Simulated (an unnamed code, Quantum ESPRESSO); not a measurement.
# Gate doping of 1T-SiS2, 1 layer, part 3 of 8

Wanted: induced charge and band edges of 1T-SiS2, 1 layer beside a charged plate.

Quantum ESPRESSO 7.5; plane-wave DFT, PBEsol, GBRV ultrasoft pseudopotentials; geometry by the unnamed code with PAW datasets.

So far. Step 3 (SCF with pw.x: neutral sheet, no gate): The run needed 15 iterations to bring the estimated error under 1e-07 Ry.

## Step 6: Band structure: neutral sheet, no gate

A bands run reads the converged density and follows the path given under K_POINTS.

The input, g0.bands.in:

```
&control
  prefix = 'g0.bands'
  outdir = './out'
  pseudo_dir = './pseudo'
  calculation = 'bands'
  tefield = .true.
  dipfield = .true.
/
&system
  ibrav = 0
  nat = 3
  ntyp = 2
  ecutwfc = 40
  ecutrho = 200
  occupations = 'smearing'
  smearing = 'fd'
  degauss = 0.004
  edir = 3
  emaxpos = 0.231812
  eopreg = 0.01
  eamp = 0.0
  nbnd = 14
/
&electrons
  conv_thr = 1e-07
  mixing_beta = 0.4
  electron_maxstep = 120
  mixing_mode = 'local-TF'
/
ATOMIC_SPECIES
  S   32.0600  s_pbesol_v1.4.uspp.F.UPF
  Si  28.0850  si_pbesol_v1.uspp.F.UPF
CELL_PARAMETERS angstrom
  3.30065153372864 0.00000000000000 0.00000000000000
  -1.65032576686432 2.85844807724907 -0.00000000000000
  0.00000000000000 -0.00000000000000 23.78885438200000
ATOMIC_POSITIONS crystal
  S   0.666666666667 0.333333333333 0.444353606636
  Si  0.000000000000 -0.000000000000 0.499999936288
  S   0.333333333333 0.666666666667 0.555646457076
K_POINTS crystal_b
4
  0.0000000000 0.0000000000 0.0000000000 14
  0.5000000000 0.0000000000 0.0000000000 14
  0.3333333333 0.3333333333 0.0000000000 14
  0.0000000000 0.0000000000 0.0000000000 1
```

Command:

```
$ cp -r out/g0.save out/g0.bands.save
$ cp out/g0.xml out/g0.bands.xml
$ OMP_NUM_THREADS=1 mpirun -n 4 pw.x -nk 4 -in g0.bands.in > g0.bands.out
```

The log of the run:

```text
[banner, memory and clock lines left out]
Program PWSCF v.7.5 starts

          URL

     Presently no symmetry can be used with electric field

     Atomic positions and unit cell read from directory:
     ./out/g0.bands.save/

     G-vector sticks info

     bravais-lattice index     =            0
     lattice parameter (alat)  =       6.2373  a.u.
     unit-cell volume          =    1514.6075 (a.u.)^3
     number of atoms/cell      =            3
     number of atomic types    =            2
     number of electrons       =        16.00
     number of Kohn-Sham states=           14
     kinetic-energy cutoff     =      40.0000  Ry
     charge density cutoff     =     200.0000  Ry
     Exchange-correlation= SLA  PW   PSX  PSC
                           (   1   4  10   8   0   0   0)

     celldm(1)=   6.237327  celldm(2)=   0.000000  celldm(3)=   0.000000
     celldm(4)=   0.000000  celldm(5)=   0.000000  celldm(6)=   0.000000

     crystal axes: (cart. coord. in units of alat)
               a(1) = (   1.000000   0.000000   0.000000 )
               a(2) = (  -0.500000   0.866025  -0.000000 )
               a(3) = (   0.000000  -0.000000   7.207321 )

     reciprocal axes: (cart. coord. in units 2 pi/alat)
               b(1) = (  1.000000  0.577350  0.000000 )
               b(2) = ( -0.000000  1.154701  0.000000 )
               b(3) = ( -0.000000  0.000000  0.138748 )

     PseudoPot. # 1 for S  read from file:
     ./pseudo/s_pbesol_v1.4.uspp.F.UPF
     Pseudo is Ultrasoft + core correction, Zval =  6.0
     Generated by new atomic code, or converted to UPF format
     Using radial grid of  907 points,  6 beta functions with:
                l(1) =   0
                l(2) =   0
                l(3) =   1
                l(4) =   1
                l(5) =   2
                l(6) =   2
     Q(r) pseudized with  8 coefficients,  rinner =    1.300   1.300   1.300
                                                       1.300   1.300

     PseudoPot. # 2 for Si read from file:
     ./pseudo/si_pbesol_v1.uspp.F.UPF
     Pseudo is Ultrasoft + core correction, Zval =  4.0
     Generated by new atomic code, or converted to UPF format
     Using radial grid of  899 points,  6 beta functions with:
                l(1) =   0
                l(2) =   0
                l(3) =   1
                l(4) =   1
                l(5) =   2
                l(6) =   2
     Q(r) pseudized with  8 coefficients,  rinner =    0.900   0.900   0.900
                                                       0.900   0.900

     atomic species   valence    mass     pseudopotential
     S                 6.00    32.06000     S ( 1.00)
     Si                4.00    28.08500     Si( 1.00)

     No symmetry found

   Cartesian axes

     site n.     atom                  positions (alat units)
         1        S      tau(   1) = (   0.5000000   0.2886751   3.2025990  )
         2        Si     tau(   2) = (   0.0000000   0.0000000   3.6036599  )
         3        S      tau(   3) = (  -0.0000000   0.5773503   4.0047223  )

     number of k points=    43  Fermi-Dirac smearing, width (Ry)=  0.0040
                       cart. coord. in units 2pi/alat
        k(    1) = (   0.0000000   0.0000000   0.0000000), wk =   0.0465116
        k(    2) = (   0.0357143   0.0206197   0.0000000), wk =   0.0465116
        k(    3) = (   0.0714286   0.0412393   0.0000000), wk =   0.0465116
        k(    4) = (   0.1071429   0.0618590   0.0000000), wk =   0.0465116
        k(    5) = (   0.1428571   0.0824786   0.0000000), wk =   0.0465116
        k(    6) = (   0.1785714   0.1030983   0.0000000), wk =   0.0465116
        k(    7) = (   0.2142857   0.1237179   0.0000000), wk =   0.0465116
        k(    8) = (   0.2500000   0.1443376   0.0000000), wk =   0.0465116
        k(    9) = (   0.2857143   0.1649572   0.0000000), wk =   0.0465116
        k(   10) = (   0.3214286   0.1855769   0.0000000), wk =   0.0465116
        k(   11) = (   0.3571429   0.2061965   0.0000000), wk =   0.0465116
        k(   12) = (   0.3928571   0.2268162   0.0000000), wk =   0.0465116
        k(   13) = (   0.4285714   0.2474358   0.0000000), wk =   0.0465116
        k(   14) = (   0.4642857   0.2680555   0.0000000), wk =   0.0465116
        k(   15) = (   0.5000000   0.2886751   0.0000000), wk =   0.0465116
        k(   16) = (   0.4880952   0.3092948   0.0000000), wk =   0.0465116
        k(   17) = (   0.4761905   0.3299144   0.0000000), wk =   0.0465116
        k(   18) = (   0.4642857   0.3505341   0.0000000), wk =   0.0465116
        k(   19) = (   0.4523810   0.3711537   0.0000000), wk =   0.0465116
        k(   20) = (   0.4404762   0.3917734   0.0000000), wk =   0.0465116
        k(   21) = (   0.4285714   0.4123930   0.0000000), wk =   0.0465116
        k(   22) = (   0.4166667   0.4330127   0.0000000), wk =   0.0465116
        k(   23) = (   0.4047619   0.4536324   0.0000000), wk =   0.0465116
        k(   24) = (   0.3928571   0.4742520   0.0000000), wk =   0.0465116
        k(   25) = (   0.3809524   0.4948717   0.0000000), wk =   0.0465116
        k(   26) = (   0.3690476   0.5154913   0.0000000), wk =   0.0465116
        k(   27) = (   0.3571429   0.5361110   0.0000000), wk =   0.0465116
        k(   28) = (   0.3452381   0.5567306   0.0000000), wk =   0.0465116
        k(   29) = (   0.3333333   0.5773503   0.0000000), wk =   0.0465116
        k(   30) = (   0.3095238   0.5361110   0.0000000), wk =   0.0465116
        k(   31) = (   0.2857143   0.4948717   0.0000000), wk =   0.0465116
        k(   32) = (   0.2619048   0.4536324   0.0000000), wk =   0.0465116
        k(   33) = (   0.2380952   0.4123930   0.0000000), wk =   0.0465116
        k(   34) = (   0.2142857   0.3711537   0.0000000), wk =   0.0465116
        k(   35) = (   0.1904762   0.3299144   0.0000000), wk =   0.0465116
        k(   36) = (   0.1666667   0.2886751   0.0000000), wk =   0.0465116
        k(   37) = (   0.1428571   0.2474358   0.0000000), wk =   0.0465116
        k(   38) = (   0.1190476   0.2061965   0.0000000), wk =   0.0465116
        k(   39) = (   0.0952381   0.1649572   0.0000000), wk =   0.0465116
        k(   40) = (   0.0714286   0.1237179   0.0000000), wk =   0.0465116
        k(   41) = (   0.0476190   0.0824786   0.0000000), wk =   0.0465116
        k(   42) = (   0.0238095   0.0412393   0.0000000), wk =   0.0465116
        k(   43) = (   0.0000000   0.0000000   0.0000000), wk =   0.0465116

     Dense  grid:    72113 G-vectors     FFT dimensions: (  30,  30, 216)

     Smooth grid:    51925 G-vectors     FFT dimensions: (  25,  25, 192)

     The potential is recalculated from file :
     ./out/g0.bands.save/charge-density

[...]
k = 0.0714 0.0412 0.0000 (  6493 PWs)   bands (ev):

   -18.5698 -15.9875  -8.8212  -4.7733  -4.4788  -4.3347  -3.9373  -3.5302
     0.6114   1.3217   1.7451   1.8571   2.6004   2.7336

          k = 0.1071 0.0619 0.0000 (  6483 PWs)   bands (ev):

   -18.4755 -15.9222  -8.7825  -5.3841  -4.6033  -4.4821  -4.2555  -3.4556
     0.6082   1.5287   2.0386   2.1085   2.7724   2.8437

          k = 0.1429 0.0825 0.0000 (  6483 PWs)   bands (ev):

   -18.3445 -15.8338  -8.7438  -6.0554  -4.8741  -4.6949  -4.4182  -3.4365
     0.3748   1.8002   2.2766   2.5318   2.8496   3.1107

          k = 0.1786 0.1031 0.0000 (  6463 PWs)   bands (ev):

   -18.1777 -15.7254  -8.7302  -6.7116  -5.1375  -5.1302  -4.3807  -3.4641
     0.0458   2.0215   2.5478   2.7956   2.9365   3.3979

          k = 0.2143 0.1237 0.0000 (  6463 PWs)   bands (ev):

   -17.9766 -15.6018  -8.7953  -7.2869  -5.5580  -5.3863  -4.3369  -3.5257
    -0.3106   2.1011   2.7801   2.8203   3.1721   3.6834

          k = 0.2500 0.1443 0.0000 (  6489 PWs)   bands (ev):

   -17.7432 -15.4701  -9.0221  -7.7059  -5.9294  -5.6149  -4.2988  -3.6081
    -0.6653   2.0433   2.6787   3.0610   3.4174   3.9567

          k = 0.2857 0.1650 0.0000 (  6467 PWs)   bands (ev):

   -17.4805 -15.3402  -9.4220  -7.9781  -6.1951  -5.8191  -4.2744  -3.6996
    -1.0028   1.9294   2.5000   3.2459   3.6716   4.1793

          k = 0.3214 0.1856 0.0000 (  6481 PWs)   bands (ev):

   -17.1928 -15.2259  -9.8913  -8.2170  -6.3199  -5.9960  -4.2704  -3.7905
    -1.3126   1.8212   2.2846   3.3691   3.8200   4.3807

          k = 0.3571 0.2062 0.0000 (  6469 PWs)   bands (ev):

   -16.8862 -15.1448 -10.3392  -8.4785  -6.3144  -6.1433  -4.2915  -3.8734
    -1.5857   1.7456   2.0791   3.4401   3.7253   4.7073

          k = 0.3929 0.2268 0.0000 (  6477 PWs)   bands (ev):

   -16.5706 -15.1170 -10.7155  -8.7425  -6.2593  -6.2262  -4.3375  -3.9430
    -1.8124   1.7035   1.9183   3.4752   3.5141   5.1421

          k = 0.4286 0.2474 0.0000 (  6475 PWs)   bands (ev):

   -16.2625 -15.1563 -10.9921  -8.9687  -6.3430  -6.1082  -4.3993  -3.9951
    -1.9829   1.6654   1.8388   3.2964   3.4893   5.6382

          k = 0.4643 0.2681 0.0000 (  6470 PWs)   bands (ev):

   -15.9967 -15.2525 -11.1573  -9.1213  -6.3934  -6.0090  -4.4558  -4.0274
    -2.0887   1.6180   1.8377   3.1325   3.4936   6.1782

          k = 0.5000 0.2887 0.0000 (  6480 PWs)   bands (ev):

   -15.8704 -15.3211 -11.2116  -9.1753  -6.4103  -5.9699  -4.4794  -4.0383
    -2.1245   1.5978   1.8476   3.0704   3.4943   6.7221

          k = 0.4881 0.3093 0.0000 (  6480 PWs)   bands (ev):

   -15.8661 -15.3177 -11.2118  -9.1693  -6.4579  -5.9755  -4.4676  -4.0659
    -2.0787   1.6427   1.8580   3.0761   3.4732   6.7288

          k = 0.4762 0.3299 0.0000 (  6476 PWs)   bands (ev):

   -15.8533 -15.3077 -11.2129  -9.1514  -6.5903  -5.9934  -4.4376  -4.1434
    -1.9474   1.7729   1.8897   3.0937   3.4134   6.7490

          k = 0.4643 0.3505 0.0000 (  6484 PWs)   bands (ev):

   -15.8320 -15.2915 -11.2154  -9.1216  -6.7833  -6.0275  -4.4001  -4.2571
    -1.7472   1.9443   1.9760   3.1238   3.3248   6.7820

          k = 0.4524 0.3712 0.0000 (  6480 PWs)   bands (ev):

   -15.8026 -15.2698 -11.2207  -9.0801  -7.0109  -6.0843  -4.3877  -4.3636
    -1.5014   2.0246   2.2336   3.1691   3.2215   6.8273

          k = 0.4405 0.3918 0.0000 (  6476 PWs)   bands (ev):

   -15.7653 -15.2435 -11.2304  -9.0269  -7.2512  -6.1716  -4.5145  -4.3322
    -1.2361   2.1335   2.5207   3.1216   3.2365   6.8833

          k = 0.4286 0.4124 0.0000 (  6478 PWs)   bands (ev):

   -15.7207 -15.2142 -11.2462  -8.9622  -7.4875  -6.2957  -4.6192  -4.3077
    -0.9774   2.2706   2.7982   3.0478   3.3456   6.9440

          k = 0.4167 0.4330 0.0000 (  6482 PWs)   bands (ev):

   -15.6693 -15.1836 -11.2698  -8.8865  -7.7067  -6.4579  -4.6912  -4.2907
    -0.7492   2.4211   3.0095   3.0370   3.5313   6.7564

          k = 0.4048 0.4536 0.0000 (  6466 PWs)   bands (ev):

   -15.6118 -15.1542 -11.3025  -8.8001  -7.8988  -6.6529  -4.7279  -4.2823
    -0.5688   2.5425   3.1360   3.1483   3.7852   6.5029

          k = 0.3929 0.4743 0.0000 (  6462 PWs)   bands (ev):

   -15.5491 -15.1289 -11.3440  -8.7038  -8.0568  -6.8705  -4.7332  -4.2836
    -0.4434   2.6140   3.2111   3.4091   4.0392   6.3046

          k = 0.3810 0.4949 0.0000 (  6442 PWs)   bands (ev):

   -15.4823 -15.1114 -11.3920  -8.5989  -8.1762  -7.0989  -4.7130  -4.2960
    -0.3694   2.6707   3.2539   3.7798   4.2334   6.1882

          k = 0.3690 0.5155 0.0000 (  6432 PWs)   bands (ev):

   -15.4126 -15.1058 -11.4419  -8.4881  -8.2557  -7.3263  -4.6733  -4.3211
    -0.3348   2.7386   3.2646   4.2197   4.3395   6.1530

          k = 0.3571 0.5361 0.0000 (  6428 PWs)   bands (ev):

   -15.3414 -15.1163 -11.4871  -8.3782  -8.2961  -7.5382  -4.6189  -4.3601
    -0.3252   2.8253   3.2363   4.3733   4.6991   6.1420

          k = 0.3452 0.5567 0.0000 (  6450 PWs)   bands (ev):

   -15.2705 -15.1472 -11.5197  -8.3007  -8.2891  -7.7086  -4.5539  -4.4136
    -0.3269   2.9306   3.1642   4.3748   5.1789   5.9492

          k = 0.3333 0.5774 0.0000 (  6444 PWs)   bands (ev):

   -15.2017 -15.2016 -11.5320  -8.2737  -8.2737  -7.7796  -4.4817  -4.4816
    -0.3292   3.0520   3.0521   4.3728   5.4643   5.8917

          k = 0.3095 0.5361 0.0000 (  6420 PWs)   bands (ev):

   -15.3867 -15.0789 -11.4736  -8.4847  -8.1442  -7.5861  -4.6550  -4.3266
    -0.3105   2.7592   3.3307   4.3731   5.0786   5.3940

          k = 0.2857 0.4949 0.0000 (  6428 PWs)   bands (ev):

   -15.6636 -14.9904 -11.2905  -8.6997  -7.9470  -7.2426  -4.8572  -4.1747
    -0.2467   2.4614   3.6321   4.3251   4.6583   4.8655

          k = 0.2619 0.4536 0.0000 (  6452 PWs)   bands (ev):

   -16.0041 -14.9519 -10.9923  -8.7991  -7.7220  -6.8510  -5.0491  -4.0450
    -0.1483   2.2249   3.9002   4.1465   4.3553   4.4169

          k = 0.2381 0.4124 0.0000 (  6458 PWs)   bands (ev):

   -16.3761 -14.9718 -10.6028  -8.7571  -7.5134  -6.4320  -5.1794  -3.9536
    -0.0401   2.0811   3.7852   3.9765   4.1356   4.2746

          k = 0.2143 0.3712 0.0000 (  6480 PWs)   bands (ev):

   -16.7534 -15.0479 -10.1505  -8.5709  -7.3629  -5.9988  -5.1949  -3.9101
     0.0537   2.0353   3.4063   3.9111   3.9302   4.1999

          k = 0.1905 0.3299 0.0000 (  6478 PWs)   bands (ev):

   -17.1176 -15.1684  -9.6716  -8.2513  -7.2765  -5.5657  -5.0714  -3.9142
     0.1236   2.0624   3.0976   3.7135   3.7891   4.0835

          k = 0.1667 0.2887 0.0000 (  6482 PWs)   bands (ev):

   -17.4561 -15.3165  -9.2241  -7.8171  -7.1890  -5.1510  -4.8374  -3.9547
     0.1805   2.0943   2.9050   3.4250   3.5607   4.1559

          k = 0.1429 0.2474 0.0000 (  6474 PWs)   bands (ev):

   -17.7605 -15.4750  -8.8961  -7.2898  -6.9810  -4.7809  -4.5499  -4.0083
     0.2492   2.0459   2.8588   3.0394   3.4538   3.8809

          k = 0.1190 0.2062 0.0000 (  6481 PWs)   bands (ev):

   -18.0249 -15.6294  -8.7451  -6.6923  -6.5716  -4.5076  -4.2629  -4.0253
     0.3541   1.9225   2.6658   2.8833   3.3299   3.5288

          k = 0.0952 0.1650 0.0000 (  6473 PWs)   bands (ev):

   -18.2454 -15.7685  -8.7260  -6.0505  -6.0006  -4.4109  -4.0156  -3.9279
     0.5004   1.7770   2.2976   2.8431   3.0579   3.2071

          k = 0.0714 0.1237 0.0000 (  6477 PWs)   bands (ev):

   -18.4192 -15.8839  -8.7630  -5.3992  -5.3569  -4.4283  -3.8320  -3.7789
     0.6468   1.6243   1.9354   2.4738   2.8526   2.9071

          k = 0.0476 0.0825 0.0000 (  6505 PWs)   bands (ev):

   -18.5446 -15.9699  -8.8101  -4.8058  -4.7241  -4.4412  -3.7255  -3.6827
     0.6572   1.4204   1.6875   1.9996   2.6538   2.7542

          k = 0.0238 0.0412 0.0000 (  6483 PWs)   bands (ev):

   -18.6202 -16.0229  -8.8448  -4.5680  -4.1936  -4.1872  -3.7142  -3.6893
     0.4641   1.1308   1.6718   1.7629   2.4864   2.6891

          k = 0.0000 0.0000 0.0000 (  6499 PWs)   bands (ev):

   -18.6455 -16.0408  -8.8573  -4.5614  -3.8824  -3.8824  -3.8190  -3.8190
     0.3433   0.9853   1.7074   1.7074   2.4258   2.6663

     XML data file, pseudopotentials, collected wavefunctions

[key lines of the parts left out:]
Dipole field         -0.0000 Ry au,
```

Hardware: 4 MPI ranks of Arm Neoverse V2, shared host.

This step gave:

| Quantity | Value |
| --- | --- |
| valence top, on the run's zero | -3.437 eV |
| conduction bottom, on the run's zero | -2.125 eV |
| gap by band count | 1.312 eV |

Band numbers count within the set of bands kept for display. Electronic bands along the path, in eV, zero at the highest filled level of the SCF mesh; v1 is the highest filled band, c1 the lowest empty one:

```tsv
point	v4	v3	v2	v1	c1	c2	c3	c4
Γ	-0.43	-0.43	-0.37	-0.37	3.80	4.44	5.16	5.16
halfway	-2.48	-2.16	-0.85	-0.16	2.79	5.50	6.13	6.51
M	-2.96	-2.52	-1.03	-0.59	1.33	5.05	5.30	6.52
halfway	-4.25	-3.01	-1.24	-0.84	2.70	5.87	6.46	6.49
K	-4.82	-4.33	-1.03	-1.03	3.12	6.50	6.50	7.82
halfway	-3.74	-1.70	-1.39	-0.50	3.63	5.55	6.36	6.88
Γ	-0.43	-0.43	-0.37	-0.37	3.80	4.44	5.16	5.16
```

Along this path the valence top lies between Γ and M and the conduction bottom at M.

[end of part 3 of 8]

[Logs are printed without paths, hosts, clocks, repeated set-up lines and the standing remarks that a program may print on its own settings, such as how far it seeks lower states.]

[Hosts, paths, dates, database ids (printed as entryN), source tags and the programs' standing remarks are cut or masked in the printed files.]

[Maps of the electrostatic potential energy from the unnamed code leave out the sawtooth potential of an applied field or a dipole correction, so their vacuum need not be flat; planar profiles and work functions include it.]
